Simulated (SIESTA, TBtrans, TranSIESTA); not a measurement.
# Transport through 4 layers of LiF(001) between Al(100) leads (relaxed at zero bias, lead layers held)

Which level of theory is enough for the transmission of 4 layers of LiF(001) between Al(100) leads (relaxed at zero bias, lead layers held)? The current runs along the third cell vector; the first and last atoms are layers of the leads.

Program: SIESTA 5.4.2, TranSIESTA 5.4.2 and TBtrans 5.4.2. Level of theory: PBE, numerical atomic orbitals (DZP), PseudoDojo norm-conserving files converted to PSML; other levels are named step by step, in the first sound run; inputs show where later runs differ. Results are calculated unless marked as measured.

**1. Starting point**

The cell holds 20 atoms: 12 Al, 4 F and 4 Li. Its edges and angles: a = 2.857 Å, b = 2.857 Å, c = 33.510 Å, α = 90.0°, β = 90.0°, γ = 90.0°. Regions: left electrode layer, 4 atoms (4 Al); scattering region, 12 atoms (4 Al, 4 F and 4 Li); right electrode layer, 4 atoms (4 Al). The structure's axis is c.

**2. Relaxing the channel**

The cell was put together by a script, and a conductance hangs on how the channel binds, so the channel relaxes first, in a cell of fixed length. The input lists the atoms that are held; the electrode layers are among them, since they must match the electrode run.

RELAX.fdf

```
SystemLabel RELAX
NumberOfAtoms 20
NumberOfSpecies 3
%block ChemicalSpeciesLabel
  1 13 Al
  2 9 F
  3 3 Li
%endblock ChemicalSpeciesLabel
LatticeConstant 1.0 Ang
%block LatticeVectors
  2.856711 0.000000 0.000000
  0.000000 2.856711 0.000000
  0.000000 0.000000 33.510000
%endblock LatticeVectors
AtomicCoordinatesFormat Ang
%block AtomicCoordinatesAndAtomicSpecies
  0.000000 0.000000 1.010000 1
  1.428356 1.428356 3.030000 1
  0.000000 0.000000 5.050000 1
  1.428356 1.428356 7.070000 1
  0.000000 0.000000 9.090000 1
  1.428356 1.428356 11.110000 1
  1.428356 1.428356 13.710000 2
  0.000000 0.000000 13.710000 3
  0.000000 0.000000 15.740000 2
  1.428356 1.428356 15.740000 3
  1.428356 1.428356 17.770000 2
  0.000000 0.000000 17.770000 3
  0.000000 0.000000 19.800000 2
  1.428356 1.428356 19.800000 3
  0.000000 0.000000 22.400000 1
  1.428356 1.428356 24.420000 1
  0.000000 0.000000 26.440000 1
  1.428356 1.428356 28.460000 1
  0.000000 0.000000 30.480000 1
  1.428356 1.428356 32.500000 1
%endblock AtomicCoordinatesAndAtomicSpecies
XC.Functional GGA
XC.Authors PBE
PAO.BasisSize DZP
PAO.EnergyShift 0.01 Ry
PAO.SplitNorm 0.15
Mesh.Cutoff 250 Ry
ElectronicTemperature 800 K
Spin non-polarized
MaxSCFIterations 70
SCF.MustConverge true
SCF.DM.Tolerance 0.001
SCF.H.Tolerance 0.01 eV
SCF.Mixer.Method Pulay
SCF.Mixer.Weight 0.05
SCF.Mixer.History 10
WriteMullikenPop 1
PAO.Polarization.NonPerturbative true
%block kgrid.MonkhorstPack
  6 0 0 0.0
  0 6 0 0.0
  0 0 2 0.0
%endblock kgrid.MonkhorstPack
Diag.ParallelOverK true
MD.TypeOfRun Broyden
MD.Steps 16
MD.MaxForceTol 0.08 eV/Ang
MD.MaxDispl 0.15 Ang
Geometry.Must.Converge false
WriteForces true
WriteMDXmol true
%block Geometry.Constraints
  atom [1 -- 4]
  atom [17 -- 20]
%endblock Geometry.Constraints
```

On the command line:

```console
> OMP_NUM_THREADS=1 mpirun -n 4 siesta RELAX.fdf > relax.out
```

Log:

```text
[set-up: chosen lines alone; mixer, timer, moment and ruler lines and repeats of a warning are left out throughout]
                           *  WELCOME TO SIESTA  *
reinit: Reading from file RELAX.fdf
reinit: System Label: RELAX
Semicore shell(s) with  2 electrons included in the valence for Li
%block PAO.Basis                 # Define Basis set
# WARNING: This information might be incomplete!
Al                    3                    # Species label, number of l-shells
 n=3   0   2                         # n, l, Nzeta
   6.130      4.449
   1.000      1.000
 n=3   1   2                         # n, l, Nzeta
   7.969      5.883
   1.000      1.000
 n=3   2   1                         # n, l, Nzeta
   7.969
   1.000
F                     3                    # Species label, number of l-shells
 n=2   0   2                         # n, l, Nzeta
   3.215      2.050
   1.000      1.000
 n=2   1   2                         # n, l, Nzeta
   3.929      2.489
   1.000      1.000
 n=3   2   1                         # n, l, Nzeta
   3.929
   1.000
Li                    3                    # Species label, number of l-shells
 n=1   0   1                         # n, l, Nzeta
   2.447
   1.000
 n=2   0   2                         # n, l, Nzeta
   8.986      6.783
   1.000      1.000
 n=2   1   1                         # n, l, Nzeta
   8.986
   1.000
%endblock PAO.Basis
siesta: System type = bulk
initatomlists: Number of atoms, orbitals, and projectors:     20   232   300
redata: Spin configuration                          = none
redata: Mesh Cutoff                                 =   250.0000 Ry
redata: Max. number of SCF Iter                     =       70
Total number of electrons:    76.000000
siesta: k-grid: Number of k-points = 46
  [ 1 -- 4 ]
  [ 17 -- 20 ]
                        Begin Broyden opt. move =      0
Attempting to read DM from file... Failed...
InitMesh: MESH = 30 x 30 x 320 = 288000
InitMesh: Mesh cutoff (required, used) =   250.000   252.031 Ry
[...]
iscf     Eharris(eV)        E_KS(eV)     FreeEng(eV)     dDmax    Ef(eV) dHmax(eV)
   scf:    1    -4183.630205    -4229.673539    -4229.757725  1.261281 -4.691127 20.111139
   scf:    2    -4186.207367    -4220.865868    -4220.951840  0.058984 -4.936951 30.369899
   scf:    3    -4224.759117    -4232.372388    -4232.462080  0.058574 -4.853256 12.117674
   scf:    4    -4234.129294    -4233.498822    -4233.592179  0.014119 -5.006858  5.782427
   scf:    5    -4233.970977    -4233.819637    -4233.912279  0.024364 -5.212546  1.625784
   scf:    6    -4233.922049    -4233.900008    -4233.990340  0.017741 -5.292850  0.305105
   scf:    7    -4233.808972    -4233.879113    -4233.969336  0.014160 -5.335940  1.339355
   scf:    8    -4233.927788    -4233.911567    -4234.002150  0.004727 -5.327541  0.449082
   scf:    9    -4233.916691    -4233.915273    -4234.005961  0.001649 -5.323671  0.262458
   scf:   10    -4233.900631    -4233.911992    -4234.003188  0.009154 -5.321297  0.556946
   scf:   11    -4233.683946    -4233.852213    -4233.942364  0.015821 -5.359099  1.948313
   scf:   12    -4233.916267    -4233.919095    -4234.010034  0.006076 -5.333724  0.112206
[... 41 or more further cycles, with the geometry moves between them ...]
   scf:    7    -4233.937090    -4233.923951    -4234.014587  0.001630 -5.452014  1.390153
   scf:    8    -4233.921068    -4233.922523    -4234.013126  0.000241 -5.454525  1.447380
   scf:    9    -4233.922011    -4233.922267    -4234.012865  0.000041 -5.454949  1.457578
mix: Pulay -- inversion failed, > SVD [rank/size] 4 / 8
   scf:   10    -4233.934445    -4233.928724    -4234.019340  0.000982 -5.445668  1.200560
   scf:   11    -4233.935947    -4233.932519    -4234.023175  0.000768 -5.437986  0.999927
   scf:   12    -4233.939403    -4233.937092    -4234.027825  0.001221 -5.428321  0.665665
   scf:   13    -4233.940982    -4233.940224    -4234.031297  0.003755 -5.390700  0.042471
   scf:   14    -4233.939697    -4233.940104    -4234.031294  0.000553 -5.392505  0.042448
   scf:   15    -4233.940198    -4233.940290    -4234.031319  0.000585 -5.390565  0.035418
   scf:   16    -4233.940213    -4233.940285    -4234.031384  0.000288 -5.391836  0.015426
   scf:   17    -4233.940289    -4233.940287    -4234.031385  0.000027 -5.391754  0.011047
   scf:   18    -4233.940291    -4233.940290    -4234.031387  0.000058 -5.391560  0.001611
SCF Convergence by DM+H criterion
max |DM_out - DM_in|         :     0.0000579013
max |H_out - H_in|      (eV) :     0.0016109233
SCF cycle converged after 18 iterations
[...]
siesta: E_KS(eV) =            -4233.9403
[...]
Max    0.073300    constrained
[...]
outcoor: Relaxed atomic coordinates (Ang):
[...]
siesta: Final energy (eV):
siesta:  Band Struct. =   -1264.847887
siesta:       Kinetic =    2620.755927
siesta:       Hartree =   14395.517937
siesta:         Edftu =       0.000000
siesta:       Eso     =       0.000000
siesta:    Ext. field =       0.000000
siesta:         Exch. =   -1050.578026
siesta:         Corr. =     -95.030828
siesta:     Bulk bias =       0.000000
siesta:   Exch.-corr. =   -1145.608854
siesta:  Ion-electron =  -31404.121934
siesta:       Ion-ion =   11299.516634
siesta:       Ekinion =       0.000000
siesta: D3 dispersion =       0.000000
siesta:         Total =   -4233.940290
siesta:         Fermi =      -5.391560
siesta: Atomic forces (eV/Ang):
siesta:      1    0.000001    0.000001   -0.093845
siesta:      2   -0.000001   -0.000001    0.030687
siesta:      3    0.000001    0.000001    0.077141
siesta:      4   -0.000001   -0.000001   -0.144680
siesta:      5   -0.000000   -0.000000   -0.021989
siesta:      6    0.000000    0.000000    0.065843
siesta:      7   -0.000000    0.000000   -0.037994
siesta:      8   -0.000000   -0.000000    0.072470
siesta:      9   -0.000001   -0.000001    0.073300
siesta:     10   -0.000000   -0.000000    0.045426
siesta:     11    0.000001    0.000001   -0.073097
siesta:     12   -0.000000   -0.000000   -0.045598
siesta:     13   -0.000001   -0.000001    0.038223
siesta:     14    0.000001    0.000001   -0.072574
siesta:     15   -0.000000   -0.000000   -0.064990
siesta:     16    0.000000    0.000000    0.022174
siesta:     17    0.000001    0.000001    0.144674
siesta:     18   -0.000001   -0.000001   -0.077217
siesta:     19    0.000001    0.000001   -0.031024
siesta:     20   -0.000001   -0.000001    0.093063
siesta: ----------------------------------------
siesta:    Tot   -0.000002   -0.000001   -0.000010
[...]
WARNING: BASIS_ENTHALPY and BASIS_HARRIS_ENTHALPY files are deprecated. They will be removed in future releases.
[...]
Mulliken Atomic Populations:
Atom #   charge [q] valence [e]  Species
     1    -0.002798    3.002798  Al
     2     0.005919    2.994081  Al
     3     0.014362    2.985638  Al
     4     0.025526    2.974474  Al
     5    -0.059024    3.059024  Al
     6     0.075258    2.924742  Al
     7    -0.336322    7.336322  F
     8     0.287326    2.712674  Li
     9    -0.395463    7.395463  F
    10     0.385189    2.614811  Li
    11    -0.395464    7.395464  F
    12     0.385189    2.614811  Li
    13    -0.336319    7.336319  F
    14     0.287325    2.712675  Li
    15     0.075277    2.924723  Al
    16    -0.059022    3.059022  Al
    17     0.025520    2.974480  Al
    18     0.014362    2.985638  Al
    19     0.005938    2.994062  Al
    20    -0.002780    3.002780  Al
--------------------
 Total     0.000000
[...]
Job completed
Job completed
```

The job ended after 3.6 min (4 MPI ranks of Arm Neoverse V1, shared host; peak memory 1.2 GiB).

The steps of the relaxation:

```
step  energy less that of the first step (eV)
   1                                   0.0000
   2                                  -0.0020
   3                                  -0.0088
   4                                  -0.0115
```

The atoms that moved most (Å):

```
atom     dx     dy      dz  length
 F13  0.000  0.000  -0.064   0.064
  F7  0.000  0.000   0.064   0.064
Li14  0.000  0.000  -0.048   0.048
 Li8  0.000  0.000   0.048   0.048
Al16  0.000  0.000  -0.031   0.031
 Al5  0.000  0.000   0.031   0.031
Al15  0.000  0.000  -0.025   0.025
 Al6  0.000  0.000   0.025   0.025
```

Final coordinates:

```xyz
20
Lattice="2.8567 0.0000 0.0000 0.0000 2.8567 0.0000 0.0000 0.0000 33.5100" Properties=species:S:1:pos:R:3 pbc="T T T"
Al    0.0000    0.0000    1.0100
Al    1.4284    1.4284    3.0300
Al    0.0000    0.0000    5.0500
Al    1.4284    1.4284    7.0700
Al    0.0000    0.0000    9.1213
Al    1.4284    1.4284   11.1345
F     1.4284    1.4284   13.7736
Li    0.0000    0.0000   13.7583
F     0.0000    0.0000   15.7455
Li    1.4284    1.4284   15.7488
F     1.4284    1.4284   17.7645
Li    0.0000    0.0000   17.7611
F     0.0000    0.0000   19.7364
Li    1.4284    1.4284   19.7517
Al    0.0000    0.0000   22.3754
Al    1.4284    1.4284   24.3886
Al    0.0000    0.0000   26.4400
Al    1.4284    1.4284   28.4600
Al    0.0000    0.0000   30.4800
Al    1.4284    1.4284   32.5000
```

This step gave:

* free energy: -4234.0314 eV
* Fermi energy: -5.392 eV
* orbitals: 232
* largest force component on a free atom: 0.0733 eV/Å
* geometry steps: 5

The path lists 4 of the run's 5 geometries; the energy of the last one is missing from the table. From the first geometry to the last the energy changes by -0.0210 eV.

**3. The electrode**

This step: PBE, numerical atomic orbitals (DZP), PseudoDojo norm-conserving files converted to PSML; periodic bulk run (SIESTA 5.4.2).

System of this step: principal layer of the lead. It takes space group Fm-3m (No. 225, cubic). The conventional cell has a = 4.040 Å, b = 4.040 Å, c = 4.040 Å, α = 90.00°, β = 90.00°, γ = 90.00°. Al has 12 Al at 2.86 Å nearest.

The half-infinite leads enter through self-energies, which come from the Hamiltonian of one bulk principal layer. This run also gives the lead's Fermi level, to which the junction is matched.

ELEC.fdf

```
SystemLabel ELEC
NumberOfAtoms 4
NumberOfSpecies 3
%block ChemicalSpeciesLabel
  1 13 Al
  2 9 F
  3 3 Li
%endblock ChemicalSpeciesLabel
LatticeConstant 1.0 Ang
%block LatticeVectors
  2.856711 0.000000 0.000000
  0.000000 2.856711 0.000000
  0.000000 0.000000 8.080000
%endblock LatticeVectors
AtomicCoordinatesFormat Ang
%block AtomicCoordinatesAndAtomicSpecies
  0.000000 0.000000 1.010000 1
  1.428356 1.428356 3.030000 1
  0.000000 0.000000 5.050000 1
  1.428356 1.428356 7.070000 1
%endblock AtomicCoordinatesAndAtomicSpecies
XC.Functional GGA
XC.Authors PBE
PAO.BasisSize DZP
PAO.EnergyShift 0.01 Ry
PAO.SplitNorm 0.15
Mesh.Cutoff 300 Ry
ElectronicTemperature 300 K
Spin non-polarized
MaxSCFIterations 200
SCF.MustConverge true
SCF.DM.Tolerance 0.0001
SCF.H.Tolerance 0.001 eV
SCF.Mixer.Method Pulay
SCF.Mixer.Weight 0.05
SCF.Mixer.History 10
WriteMullikenPop 1
PAO.Polarization.NonPerturbative true
%block kgrid.MonkhorstPack
  10 0 0 0.0
  0 10 0 0.0
  0 0 12 0.0
%endblock kgrid.MonkhorstPack
Diag.ParallelOverK true
TS.HS.Save true
TS.DE.Save true
```

On the command line:

```console
> OMP_NUM_THREADS=1 mpirun -n 4 siesta ELEC.fdf > dzp.lead.out
```

Log:

```text
[set-up: chosen lines alone; mixer, timer, moment and ruler lines and repeats of a warning are left out throughout]
                           *  WELCOME TO SIESTA  *
reinit: Reading from file ELEC.fdf
reinit: System Label: ELEC
Semicore shell(s) with  2 electrons included in the valence for Li
%block PAO.Basis                 # Define Basis set
# WARNING: This information might be incomplete!
Al                    3                    # Species label, number of l-shells
 n=3   0   2                         # n, l, Nzeta
   6.130      4.449
   1.000      1.000
 n=3   1   2                         # n, l, Nzeta
   7.969      5.883
   1.000      1.000
 n=3   2   1                         # n, l, Nzeta
   7.969
   1.000
F                     3                    # Species label, number of l-shells
 n=2   0   2                         # n, l, Nzeta
   3.215      2.050
   1.000      1.000
 n=2   1   2                         # n, l, Nzeta
   3.929      2.489
   1.000      1.000
 n=3   2   1                         # n, l, Nzeta
   3.929
   1.000
Li                    3                    # Species label, number of l-shells
 n=1   0   1                         # n, l, Nzeta
   2.447
   1.000
 n=2   0   2                         # n, l, Nzeta
   8.986      6.783
   1.000      1.000
 n=2   1   1                         # n, l, Nzeta
   8.986
   1.000
%endblock PAO.Basis
siesta: System type = bulk
initatomlists: Number of atoms, orbitals, and projectors:      4    52    72
redata: Spin configuration                          = none
redata: Mesh Cutoff                                 =   300.0000 Ry
redata: Max. number of SCF Iter                     =      200
Total number of electrons:    12.000000
siesta: k-grid: Number of k-points = 660
Attempting to read DM from file... Failed...
InitMesh: MESH = 30 x 30 x 90 = 81000
InitMesh: Mesh cutoff (required, used) =   300.000   304.798 Ry
[...]
iscf     Eharris(eV)        E_KS(eV)     FreeEng(eV)     dDmax    Ef(eV) dHmax(eV)
   scf:    1     -239.732857     -251.547858     -251.552398  1.131034 -4.500841  0.074082
   scf:    2     -251.548938     -251.548399     -251.552944  0.003595 -4.502513  0.070202
   scf:    3     -251.557580     -251.553121     -251.557740  0.062953 -4.533149  0.000915
   scf:    4     -251.553123     -251.553122     -251.557741  0.000472 -4.533043  0.000516
   scf:    5     -251.553123     -251.553123     -251.557741  0.000199 -4.533286  0.000025
   scf:    6     -251.553123     -251.553123     -251.557741  0.000006 -4.533297  0.000004
SCF Convergence by DM+H criterion
max |DM_out - DM_in|         :     0.0000064441
max |H_out - H_in|      (eV) :     0.0000042271
SCF cycle converged after 6 iterations
[...]
siesta: E_KS(eV) =             -251.5531
[...]
Max    0.000401    constrained
[...]
siesta: Final energy (eV):
siesta:  Band Struct. =    -109.039020
siesta:       Kinetic =      91.805628
siesta:       Hartree =       0.373623
siesta:         Edftu =       0.000000
siesta:       Eso     =       0.000000
siesta:    Ext. field =       0.000000
siesta:         Exch. =    -100.535441
siesta:         Corr. =     -17.319433
siesta:     Bulk bias =       0.000000
siesta:   Exch.-corr. =    -117.854874
siesta:  Ion-electron =     -83.554681
siesta:       Ion-ion =    -142.322819
siesta:       Ekinion =       0.000000
siesta: D3 dispersion =       0.000000
siesta:         Total =    -251.553123
siesta:         Fermi =      -4.533297
[...]
WARNING: BASIS_ENTHALPY and BASIS_HARRIS_ENTHALPY files are deprecated. They will be removed in future releases.
[...]
Mulliken Atomic Populations:
Atom #   charge [q] valence [e]  Species
     1     0.000000    3.000000  Al
     2    -0.000000    3.000000  Al
     3     0.000000    3.000000  Al
     4    -0.000000    3.000000  Al
--------------------
 Total    -0.000000
[...]
Job completed
Job completed
```

Wall time 16 s (4 MPI ranks); peak memory 0.78 GiB.

Numbers from this step:

| Item | Value |
| --- | --- |
| free energy | -251.5577 eV |
| Fermi energy | -4.533 eV |
| orbitals | 52 |
| largest coupling past the next principal layer | 0 eV |

SIESTA lists orbital radii in bohr. The longest on the lead's atoms, 7.97 bohr, is 4.22 Å, so two such orbitals overlap up to 8.43 Å; the nearest atoms of layers two apart are 10.30 Å apart. The projectors of the pseudopotentials let the Hamiltonian reach a little farther than the overlap.

The open system couples each principal layer to its neighbours alone. The stored Hamiltonian has no element past the next layer.

(Continued in part 2 of 4.)

[Logs are printed without paths, hosts, clocks, repeated set-up lines and the standing remarks that a program may print on its own settings, such as how far it seeks lower states.]

[Hosts, paths, dates, database ids (printed as entryN), source tags and the programs' standing remarks are cut or masked in the printed files.]

[The hand estimate by Mott's formula is printed only where it lies within 25 % of the full integral.]
